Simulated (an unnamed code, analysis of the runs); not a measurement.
# From contact to tunnelling in a linear Ir chain, part 3 of 4

Wanted: the passage from contact to tunnelling in a linear Ir chain.

unnamed code; DFT LDA, plane waves, PAW; relaxation of a chain's period (the session's first sound run).

So far, conductance of the junction (G₀): step 4 (transmission between the leads, stretch of the bond -0.2 Å …) 4.80; step 5 (stretch of the bond 0.3 Å) 4.51.

## 6. Conductance and thermopower from T(E)

This step: Landauer integrals over the computed T(E), interpolated linearly between its energies (analysis of the runs above).

Conductance and thermopower are moments of T(E) over the thermal window; sliding the window along E stands for a gate that leaves T(E) rigid.

This step gave:

- conductance at 300 K, interpolated from T(E): 4.507 G₀
- thermopower at 300 K: 0.01850 μV/K
- Lorenz number over L0: 0.9953
- spin polarisation of the transmission: -23.69 %

T(E) held rigid; rough near sharp steps of T(E). Table of conductance at 300 K by shift of the leads' level:

```tsv
shift of the leads' level (eV)	conductance at 300 K (G₀)
-1.65	3.17
-1.55	3.25
-1.40	3.34
-1.30	3.54
-1.20	3.73
-1.10	3.90
-0.95	4.14
-0.85	4.37
-0.75	4.62
-0.65	4.78
-0.50	4.74
-0.40	4.72
-0.30	4.88
-0.15	4.49
-0.05	4.50
0.05	4.50
0.15	4.40
0.30	3.64
0.40	3.51
0.50	3.50
0.65	3.43
0.75	3.29
0.85	3.12
0.95	3.03
1.10	2.94
1.20	2.78
1.30	2.67
1.40	2.65
1.55	2.63
1.65	2.60
```

T(E) held rigid; rough near sharp steps of T(E). Table of thermopower at 300 K by shift of the leads' level:

shift of the leads' level (eV), thermopower at 300 K (μV/K) and a bar from the least value:
```
    -1.65       -5.3 
    -1.55        0.3 ############
    -1.45       -2.3 #######
    -1.40       -4.2 ##
    -1.30       -4.0 ###
    -1.20       -3.6 ####
    -1.10       -2.9 #####
    -1.05       -2.8 ######
    -0.95       -3.5 ####
    -0.85       -4.3 ##
    -0.75       -3.4 ####
    -0.65       -1.4 #########
    -0.60       -0.1 ###########
    -0.50        1.2 ##############
    -0.40       -1.4 #########
    -0.30       -0.5 ###########
    -0.20        5.3 #######################
    -0.15        2.0 ################
    -0.05       -0.3 ###########
     0.05        0.6 #############
     0.15        3.6 ###################
     0.20        7.1 ###########################
     0.30        8.4 ##############################
     0.40        0.6 #############
     0.50        0.4 ############
     0.60        1.3 ##############
     0.65        2.1 ################
     0.75        3.7 ####################
     0.85        3.2 ###################
     0.95        1.6 ###############
     1.05        1.5 ###############
     1.10        2.2 ################
     1.20        4.9 ######################
     1.30        1.1 ##############
     1.40        0.5 #############
     1.45        0.5 #############
     1.55        0.6 #############
     1.65        0.7 #############
```

The two levels move by half the bias each and T(E) is held rigid. Table of current from the zero-bias T(E) by bias:

```tsv
bias (V)	current from the zero-bias T(E) (μA)
0.000	0
0.100	34.9
0.200	69.7
0.300	104
0.400	139
0.500	173
0.600	206
0.700	239
0.800	271
0.900	303
1.000	335
1.100	367
1.200	399
1.300	431
1.400	462
1.500	493
1.600	524
1.700	553
1.800	582
1.900	610
2.000	637
```

By hand, Mott's formula: S = −(π²k²T/3e) d ln T/dE, and π²k²T/3e = 7.33 μV/K × eV at 300 K. The computed T is 9.00 at -0.075 eV and 9.02 at +0.065 eV (both spins added), so d ln T/dE ≈ 0.0138 per eV and S ≈ -0.101 μV/K, against 0.0185 from the integrals.

The thermopower is 0.0185 μV/K. The Lorenz ratio is 1.00, where the Wiedemann-Franz law gives 1. Moving the level by up to 0.1 eV either way gives -0.32 to 1.7 μV/K.

## 7. Transmission, stretch of the bond 0.7 Å, k-mesh 1×1×5

This step: DFT LDA, plane waves, PAW; transmission of a junction in a chain (unnamed code).

The bond is now opened by 0.7 Å, the other bonds kept.

The cell differs from the one that the last finished run ended in (c 27.222 → 27.622 Å).

input.yaml reads:

```yaml
crystal:
  lattice:
    - [7.5, 0.0, 0.0]
    - [0.0, 7.5, 0.0]
    - [0.0, 0.0, 27.6220099782]
  atoms:
    - { symbol: Ir, position: [0.5, 0.5, 0.0], spin: 0.4 }
    - { symbol: Ir, position: [0.5, 0.5, 0.081221491], spin: 0.4 }
    - { symbol: Ir, position: [0.5, 0.5, 0.162442982], spin: 0.4 }
    - { symbol: Ir, position: [0.5, 0.5, 0.243664473], spin: 0.4 }
    - { symbol: Ir, position: [0.5, 0.5, 0.324885964], spin: 0.4 }
    - { symbol: Ir, position: [0.5, 0.5, 0.406107454], spin: 0.4 }
    - { symbol: Ir, position: [0.5, 0.5, 0.512671055], spin: 0.4 }
    - { symbol: Ir, position: [0.5, 0.5, 0.593892546], spin: 0.4 }
    - { symbol: Ir, position: [0.5, 0.5, 0.675114036], spin: 0.4 }
    - { symbol: Ir, position: [0.5, 0.5, 0.756335527], spin: 0.4 }
    - { symbol: Ir, position: [0.5, 0.5, 0.837557018], spin: 0.4 }
    - { symbol: Ir, position: [0.5, 0.5, 0.918778509], spin: 0.4 }
magnetization:
  spin_polarized: true
kpoints:
  mp_grid: { grid: [1, 1, 5] }
scf:
  occupations: { method: fermi_dirac, width: 0.05 }
hamiltonian:
  xc: lda
output:
  transmission:
    e_range: [-2, 2]
    de: 0.035
    kmesh: [1, 1]
    reduced_basis: true
    leads: [[11, 0]]
  dos: { projected: true, e_range: [-4, 3] }
  write_potential: true
  write_density: true
  volumetric_format: npy
```

Command:

```sh
> dft run input.yaml --threads 4 --pin off --max-ram 8192MiB --backend cpu --events-out ev --progress --plain --runs-dir out
```

Numbers of over 12 decimals in the logs are rounded to 6 here.

The log of the run:

```text
[...]
Crystal: 12 atoms, lattice volume = 1553.738 Å³
Basis set: ecut = 420 eV, 30381 PW (Γ)
Bands: 126, of which v1, the nominal top of the filled ones, is band 102 counted from 1 (101 counted from 0)
Symmetry: 16 space group operations
[...]
k-points: 3 of 5
[...]
Starting moments: Σ|m| = 4.8 μB on 12 of 12 sites
[...]
filled         : 9.9 meV under the level at which it is neutral
    channels       : 4.000000e0 up, 6.000000e0 down
[...]
junction   : crystal 0 to crystal 0, -0.42 to 24.95 Å
    transmission   : 2.010837e0 up, 3.765754e0 down
[...]
conductance    : 3.9175e14 S/m² at 300 K (3.9257e14 on every other energy)
[...]
resistance     : 1.0736e-3 Ω µm² beyond half of each lead's own
[key lines of the parts left out:]
SCF converged after 12 iterations
Magnetization: 8.3016 μB (106.1508 up, 97.8492 down)
Free energy (F): -139904.117938 eV
Fermi energy:    -2.638837 eV
```

Wall time 91 s (4 threads of Arm Neoverse V2, shared host); peak memory 3.5 GiB; 5.6 min of CPU time.

Table of transmission by energy, zero at the Fermi level:

```tsv
energy (eV)	spin up	spin down
-2.000	1.42	1.11
-1.790	1.39	1.17
-1.650	1.75	1.23
-1.615	1.65	1.25
-1.405	1.68	1.40
-1.195	2.00	1.50
-0.985	2.24	1.61
-0.810	2.88	1.72
-0.705	3.33	1.79
-0.600	2.64	1.88
-0.390	2.32	2.12
-0.215	2.14	2.41
-0.005	2.01	3.77
0.030	1.99	3.89
0.205	1.93	2.78
0.415	1.90	2.51
0.590	1.88	2.49
0.800	1.78	2.28
1.010	1.78	2.10
1.185	1.78	1.97
1.395	1.75	1.85
1.605	1.68	1.82
1.815	1.56	1.83
```

The conductance is 2.84 G₀, with 4 spin-up and 6 spin-down channels open in the lead. The conductance is 0.63 times that of the last run that gave one. The lead's Hamiltonian steps by 79.5 meV, which the program calls too much for a lead. The largest term of the program's error estimate is 8 %.

## 8. Transmission, stretch of the bond 1.2 Å, k-mesh 1×1×5

The bond is now opened by 1.2 Å, the other bonds kept.

The cell differs from the one that the last finished run ended in (c 27.622 → 28.122 Å).

input.yaml, the sections that differ from step 7:

```yaml
crystal:
  lattice:
    - [7.5, 0.0, 0.0]
    - [0.0, 7.5, 0.0]
    - [0.0, 0.0, 28.1220099782]
  atoms:
    - { symbol: Ir, position: [0.5, 0.5, 0.0], spin: 0.4 }
    - { symbol: Ir, position: [0.5, 0.5, 0.0797774], spin: 0.4 }
    - { symbol: Ir, position: [0.5, 0.5, 0.159554799], spin: 0.4 }
    - { symbol: Ir, position: [0.5, 0.5, 0.239332199], spin: 0.4 }
    - { symbol: Ir, position: [0.5, 0.5, 0.319109599], spin: 0.4 }
    - { symbol: Ir, position: [0.5, 0.5, 0.398886999], spin: 0.4 }
    - { symbol: Ir, position: [0.5, 0.5, 0.521335602], spin: 0.4 }
    - { symbol: Ir, position: [0.5, 0.5, 0.601113001], spin: 0.4 }
    - { symbol: Ir, position: [0.5, 0.5, 0.680890401], spin: 0.4 }
    - { symbol: Ir, position: [0.5, 0.5, 0.760667801], spin: 0.4 }
    - { symbol: Ir, position: [0.5, 0.5, 0.840445201], spin: 0.4 }
    - { symbol: Ir, position: [0.5, 0.5, 0.9202226], spin: 0.4 }
# magnetization, kpoints, scf, hamiltonian, output: as in step 7
```

The log of the run:

```text
[...]
Crystal: 12 atoms, lattice volume = 1581.863 Å³
Basis set: ecut = 420 eV, 30941 PW (Γ)
Bands: 126, of which v1, the nominal top of the filled ones, is band 102 counted from 1 (101 counted from 0)
Symmetry: 16 space group operations
[...]
k-points: 3 of 5
[...]
Starting moments: Σ|m| = 4.8 μB on 12 of 12 sites
[...]
filled         : 1.9 meV under the level at which it is neutral
    channels       : 4.000000e0 up, 6.000000e0 down
[...]
junction   : crystal 0 to crystal 0, -0.42 to 25.45 Å
    transmission   : 1.067910e0 up, 1.563931e0 down
[...]
conductance    : 1.7755e14 S/m² at 300 K (1.7815e14 on every other energy)
[...]
resistance     : 4.1828e-3 Ω µm² beyond half of each lead's own
[key lines of the parts left out:]
SCF converged after 13 iterations
Magnetization: 8.4794 μB (106.2397 up, 97.7603 down)
Free energy (F): -139903.380820 eV
Fermi energy:    -2.656684 eV
```

Run time: 84 s. Hardware: 4 threads; peak memory 3.6 GiB; 5.1 min of CPU time.

Table of transmission by energy, zero at the Fermi level:

```tsv
energy (eV)	spin up	spin down
-2.00	0.677	0.422
-1.90	0.613	0.431
-1.79	0.583	0.443
-1.69	0.654	0.469
-1.58	0.642	0.508
-1.48	0.700	0.556
-1.37	0.773	0.612
-1.23	0.872	0.663
-1.12	0.933	0.692
-1.02	0.972	0.717
-0.92	1.03	0.742
-0.81	1.19	0.770
-0.74	1.32	0.793
-0.70	1.27	0.806
-0.60	1.09	0.850
-0.49	1.09	0.900
-0.39	1.11	0.953
-0.28	1.12	1.01
-0.18	1.09	1.08
-0.07	1.08	1.26
-0.01	1.07	1.56
0.07	1.06	1.54
0.17	1.05	1.24
0.28	1.05	1.20
0.38	1.05	1.24
0.48	1.06	1.26
0.59	1.06	1.25
0.69	1.06	1.23
0.80	1.06	1.20
0.91	1.07	1.18
1.01	1.08	1.16
1.11	1.09	1.15
1.22	1.10	1.12
1.36	1.10	1.12
1.47	1.10	1.13
1.57	1.09	1.14
1.68	1.08	1.16
1.78	1.07	1.18
1.89	1.05	1.20
1.99	1.02	1.21
```

The conductance is 1.29 G₀, with 4 spin-up and 6 spin-down channels open in the lead. The conductance is 0.45 times that of the last run that gave one. The lead's Hamiltonian steps by 91.7 meV, which the program calls too much for a lead. The largest term of the program's error estimate is 10 %.

## 9. The open system, stretch of the bond 1.8 Å, k-mesh 1×1×5

The bond is now opened by 1.8 Å, the other bonds kept.

The cell differs from the one that the last finished run ended in (c 28.122 → 28.722 Å).

input.yaml reads:

```yaml
crystal:
  lattice:
    - [7.5, 0.0, 0.0]
    - [0.0, 7.5, 0.0]
    - [0.0, 0.0, 28.7220099782]
  atoms:
    - { symbol: Ir, position: [0.5, 0.5, 0.0], spin: 0.4 }
    - { symbol: Ir, position: [0.5, 0.5, 0.078110858], spin: 0.4 }
    - { symbol: Ir, position: [0.5, 0.5, 0.156221715], spin: 0.4 }
    - { symbol: Ir, position: [0.5, 0.5, 0.234332573], spin: 0.4 }
    - { symbol: Ir, position: [0.5, 0.5, 0.31244343], spin: 0.4 }
    - { symbol: Ir, position: [0.5, 0.5, 0.390554288], spin: 0.4 }
    - { symbol: Ir, position: [0.5, 0.5, 0.531334854], spin: 0.4 }
    - { symbol: Ir, position: [0.5, 0.5, 0.609445712], spin: 0.4 }
    - { symbol: Ir, position: [0.5, 0.5, 0.68755657], spin: 0.4 }
    - { symbol: Ir, position: [0.5, 0.5, 0.765667427], spin: 0.4 }
    - { symbol: Ir, position: [0.5, 0.5, 0.843778285], spin: 0.4 }
    - { symbol: Ir, position: [0.5, 0.5, 0.921889142], spin: 0.4 }
magnetization:
  spin_polarized: true
kpoints:
  mp_grid: { grid: [1, 1, 5] }
scf:
  occupations: { method: fermi_dirac, width: 0.05 }
hamiltonian:
  xc: lda
output:
  transmission:
    e_range: [-2, 2]
    de: 0.035
    kmesh: [1, 1]
    reduced_basis: true
    leads: [[11, 0]]
  dos: { projected: true, e_range: [-4, 3] }
  write_potential: true
  write_density: true
  volumetric_format: npy
  elf: true
```

The log of the run:

```text
[...]
Crystal: 12 atoms, lattice volume = 1615.613 Å³
Basis set: ecut = 420 eV, 31575 PW (Γ)
Bands: 126, of which v1, the nominal top of the filled ones, is band 102 counted from 1 (101 counted from 0)
Symmetry: 16 space group operations
[...]
k-points: 3 of 5
[...]
Starting moments: Σ|m| = 4.8 μB on 12 of 12 sites
[...]
filled         : 0.8 meV over the level at which it is neutral
    channels       : 4.000000e0 up, 6.000000e0 down
[...]
junction   : crystal 0 to crystal 0, -0.42 to 26.05 Å
    transmission   : 4.984562e-1 up, 5.523860e-1 down
[...]
conductance    : 7.1736e13 S/m² at 300 K (7.2052e13 on every other energy)
[...]
resistance     : 1.2453e-2 Ω µm² beyond half of each lead's own
[key lines of the parts left out:]
SCF converged after 12 iterations
Magnetization: 8.2540 μB (106.1270 up, 97.8730 down)
Free energy (F): -139902.965316 eV
Fermi energy:    -2.676004 eV
```

Wall time 92 s (4 threads); peak memory 3.6 GiB; 5.7 min of CPU time.

Transmission against energy, zero at the Fermi level:

```tsv
energy (eV)	spin up	spin down
-2.00	0.208	0.104
-1.90	0.178	0.111
-1.79	0.167	0.116
-1.69	0.177	0.126
-1.58	0.191	0.143
-1.48	0.220	0.164
-1.37	0.257	0.190
-1.23	0.302	0.220
-1.12	0.327	0.237
-1.02	0.344	0.249
-0.92	0.361	0.261
-0.81	0.391	0.277
-0.70	0.423	0.298
-0.60	0.423	0.325
-0.49	0.448	0.357
-0.39	0.474	0.390
-0.28	0.491	0.421
-0.18	0.496	0.452
-0.07	0.498	0.496
-0.01	0.498	0.552
0.07	0.500	0.551
0.17	0.503	0.529
0.28	0.508	0.541
0.38	0.515	0.560
0.48	0.523	0.569
0.59	0.530	0.569
0.69	0.535	0.566
0.80	0.543	0.565
0.91	0.554	0.568
1.01	0.570	0.574
1.11	0.586	0.578
1.22	0.602	0.569
1.36	0.623	0.602
1.47	0.639	0.627
1.57	0.654	0.653
1.68	0.669	0.681
1.78	0.684	0.710
1.89	0.699	0.740
1.99	0.713	0.770
```

The conductance is 0.521 G₀, with 4 spin-up and 6 spin-down channels open in the lead. The conductance is 0.40 times that of the last run that gave one. The lead's Hamiltonian steps by 92.8 meV, which the program calls too much for a lead.

## 10. Landauer integrals

This step: Landauer integrals over the computed T(E), interpolated linearly between its energies (analysis of the runs above).

Numbers from this step:

| Property | Result |
| --- | --- |
| conductance at 300 K, interpolated from T(E) | 0.5203 G₀ |
| thermopower at 300 K | -2.539 μV/K |
| Lorenz number over L0 | 0.9782 |
| spin polarisation of the transmission | -5.296 % |

T(E) held rigid; rough near sharp steps of T(E). The conductance at 300 K by shift of the leads' level:

```tsv
shift of the leads' level (eV)	conductance at 300 K (G₀)
-1.6	0.164
-1.4	0.214
-1.2	0.267
-1.0	0.299
-0.8	0.338
-0.6	0.376
-0.4	0.429
-0.2	0.471
0.0	0.520
0.2	0.520
0.4	0.539
0.6	0.550
0.8	0.554
1.0	0.571
1.2	0.584
1.4	0.620
1.6	0.660
```

T(E) held rigid; rough near sharp steps of T(E). The thermopower at 300 K by shift of the leads' level:

```tsv
shift of the leads' level (eV)	thermopower at 300 K (μV/K)
-1.6	-8.03
-1.4	-9.91
-1.2	-5.83
-1.0	-3.38
-0.8	-5.60
-0.6	-4.13
-0.4	-4.47
-0.2	-2.85
0.0	-2.54
0.2	-0.932
0.4	-1.28
0.6	-0.245
0.8	-0.651
1.0	-1.30
1.2	-1.38
1.4	-2.27
1.6	-2.25
```

The two levels move by half the bias each and T(E) is held rigid. The current from the zero-bias T(E) by bias:

```tsv
bias (V)	current from the zero-bias T(E) (μA)
0.000	0
0.100	4.02
0.200	7.97
0.300	11.9
0.400	15.7
0.500	19.5
0.600	23.3
0.700	27.1
0.800	30.9
0.900	34.6
1.000	38.3
1.100	42.0
1.200	45.6
1.300	49.1
1.400	52.7
1.500	56.2
1.600	59.7
1.700	63.1
1.800	66.5
1.900	69.9
2.000	73.3
```

The thermopower is -2.54 μV/K. The Lorenz ratio is 0.98, where the Wiedemann-Franz law gives 1. Moving the level by up to 0.1 eV either way gives -4.2 to 0.98 μV/K.

## 11. Transmission between the leads, stretch of the bond 2.5 Å, k-mesh 1×1×5

This step: DFT LDA, plane waves, PAW; transmission of a junction in a chain (unnamed code).

The bond is now opened by 2.5 Å, the other bonds kept.

The cell differs from the one that the last finished run ended in (c 28.722 → 29.422 Å).

input.yaml reads:

```yaml
crystal:
  lattice:
    - [7.5, 0.0, 0.0]
    - [0.0, 7.5, 0.0]
    - [0.0, 0.0, 29.4220099782]
  atoms:
    - { symbol: Ir, position: [0.5, 0.5, 0.0], spin: 0.4 }
    - { symbol: Ir, position: [0.5, 0.5, 0.076252467], spin: 0.4 }
    - { symbol: Ir, position: [0.5, 0.5, 0.152504933], spin: 0.4 }
    - { symbol: Ir, position: [0.5, 0.5, 0.2287574], spin: 0.4 }
    - { symbol: Ir, position: [0.5, 0.5, 0.305009866], spin: 0.4 }
    - { symbol: Ir, position: [0.5, 0.5, 0.381262333], spin: 0.4 }
    - { symbol: Ir, position: [0.5, 0.5, 0.542485201], spin: 0.4 }
    - { symbol: Ir, position: [0.5, 0.5, 0.618737667], spin: 0.4 }
    - { symbol: Ir, position: [0.5, 0.5, 0.694990134], spin: 0.4 }
    - { symbol: Ir, position: [0.5, 0.5, 0.7712426], spin: 0.4 }
    - { symbol: Ir, position: [0.5, 0.5, 0.847495067], spin: 0.4 }
    - { symbol: Ir, position: [0.5, 0.5, 0.923747533], spin: 0.4 }
magnetization:
  spin_polarized: true
kpoints:
  mp_grid: { grid: [1, 1, 5] }
scf:
  occupations: { method: fermi_dirac, width: 0.05 }
hamiltonian:
  xc: lda
output:
  transmission:
    e_range: [-2, 2]
    de: 0.035
    kmesh: [1, 1]
    reduced_basis: true
    leads: [[11, 0]]
  dos: { projected: true, e_range: [-4, 3] }
  write_potential: true
  write_density: true
  volumetric_format: npy
```

The log of the run:

```text
[...]
Crystal: 12 atoms, lattice volume = 1654.988 Å³
Basis set: ecut = 420 eV, 32451 PW (Γ)
Bands: 126, of which v1, the nominal top of the filled ones, is band 102 counted from 1 (101 counted from 0)
Symmetry: 16 space group operations
[...]
k-points: 3 of 5
[...]
Starting moments: Σ|m| = 4.8 μB on 12 of 12 sites
[...]
filled         : 0.1 meV under the level at which it is neutral
    channels       : 4.000000e0 up, 6.000000e0 down
[...]
junction   : crystal 0 to crystal 0, -0.42 to 26.75 Å
    transmission   : 1.431087e-1 up, 1.512758e-1 down
[...]
conductance    : 2.0239e13 S/m² at 300 K (2.0341e13 on every other energy)
[...]
resistance     : 4.7916e-2 Ω µm² beyond half of each lead's own
[key lines of the parts left out:]
SCF converged after 22 iterations
Magnetization: 8.0048 μB (106.0024 up, 97.9976 down)
Free energy (F): -139902.809624 eV
Fermi energy:    -2.706250 eV
```

The job ended after 1.7 min (4 threads; peak memory 3.7 GiB).

Transmission against energy, zero at the Fermi level:

```tsv
energy (eV)	spin up	spin down
-2.000	0.0370	0.0176
-1.790	0.0293	0.0206
-1.615	0.0336	0.0251
-1.405	0.0485	0.0361
-1.195	0.0661	0.0485
-0.985	0.0769	0.0565
-0.810	0.0867	0.0640
-0.600	0.104	0.0800
-0.390	0.127	0.104
-0.215	0.138	0.124
-0.005	0.143	0.151
0.205	0.149	0.165
0.415	0.159	0.180
0.590	0.168	0.183
0.800	0.177	0.186
1.010	0.195	0.197
1.185	0.215	0.193
1.395	0.243	0.230
1.605	0.275	0.270
1.815	0.313	0.320
```

The conductance is 0.147 G₀, with 4 spin-up and 6 spin-down channels open in the lead. The conductance is 0.28 times that of the last run that gave one. The lead's Hamiltonian steps by 91.4 meV, which the program calls too much for a lead.

## 12. Transmission, stretch of the bond 3.3 Å, k-mesh 1×1×4

The bond is now opened by 3.3 Å, the other bonds kept.

The cell differs from the one that the last finished run ended in (c 29.422 → 30.222 Å).

input.yaml, the sections that differ from step 11:

```yaml
crystal:
  lattice:
    - [7.5, 0.0, 0.0]
    - [0.0, 7.5, 0.0]
    - [0.0, 0.0, 30.2220099782]
  atoms:
    - { symbol: Ir, position: [0.5, 0.5, 0.0], spin: 0.4 }
    - { symbol: Ir, position: [0.5, 0.5, 0.074234005], spin: 0.4 }
    - { symbol: Ir, position: [0.5, 0.5, 0.148468009], spin: 0.4 }
    - { symbol: Ir, position: [0.5, 0.5, 0.222702014], spin: 0.4 }
    - { symbol: Ir, position: [0.5, 0.5, 0.296936019], spin: 0.4 }
    - { symbol: Ir, position: [0.5, 0.5, 0.371170024], spin: 0.4 }
    - { symbol: Ir, position: [0.5, 0.5, 0.554595972], spin: 0.4 }
    - { symbol: Ir, position: [0.5, 0.5, 0.628829976], spin: 0.4 }
    - { symbol: Ir, position: [0.5, 0.5, 0.703063981], spin: 0.4 }
    - { symbol: Ir, position: [0.5, 0.5, 0.777297986], spin: 0.4 }
    - { symbol: Ir, position: [0.5, 0.5, 0.851531991], spin: 0.4 }
    - { symbol: Ir, position: [0.5, 0.5, 0.925765995], spin: 0.4 }
kpoints:
  mp_grid: { grid: [1, 1, 4] }
# magnetization, scf, hamiltonian, output: as in step 11
```

The log of the run:

```text
[...]
Crystal: 12 atoms, lattice volume = 1699.988 Å³
Basis set: ecut = 420 eV, 33261 PW (Γ)
Bands: 126, of which v1, the nominal top of the filled ones, is band 102 counted from 1 (101 counted from 0)
Symmetry: 16 space group operations
[...]
k-points: 3 of 4
[...]
Starting moments: Σ|m| = 4.8 μB on 12 of 12 sites
[...]
filled         : 1.1 meV under the level at which it is neutral
    channels       : 4.000000e0 up, 6.000000e0 down
[...]
junction   : crystal 0 to crystal 0, -0.42 to 27.55 Å
    transmission   : 2.471776e-2 up, 2.606456e-2 down
[...]
conductance    : 3.5036e12 S/m² at 300 K (3.5224e12 on every other energy)
[...]
resistance     : 2.8393e-1 Ω µm² beyond half of each lead's own
[key lines of the parts left out:]
SCF converged after 21 iterations
Magnetization: 7.9514 μB (105.9757 up, 98.0243 down)
Free energy (F): -139902.772761 eV
Fermi energy:    -2.756869 eV
```

Elapsed: 1.7 min, on 4 threads; peak memory 3.8 GiB.

The conductance is 0.0254 G₀, with 4 spin-up and 6 spin-down channels open in the lead. The conductance is 0.17 times that of the last run that gave one. The lead's Hamiltonian steps by 91.3 meV, which the program calls too much for a lead. The largest term of the program's error estimate is 6 %.

(Part 3 of 4 ends here.)

[Logs are printed without paths, hosts, clocks, repeated set-up lines and the standing remarks that a program may print on its own settings, such as how far it seeks lower states.]

[Hosts, paths, dates, database ids (printed as entryN), source tags and the programs' standing remarks are cut or masked in the printed files.]
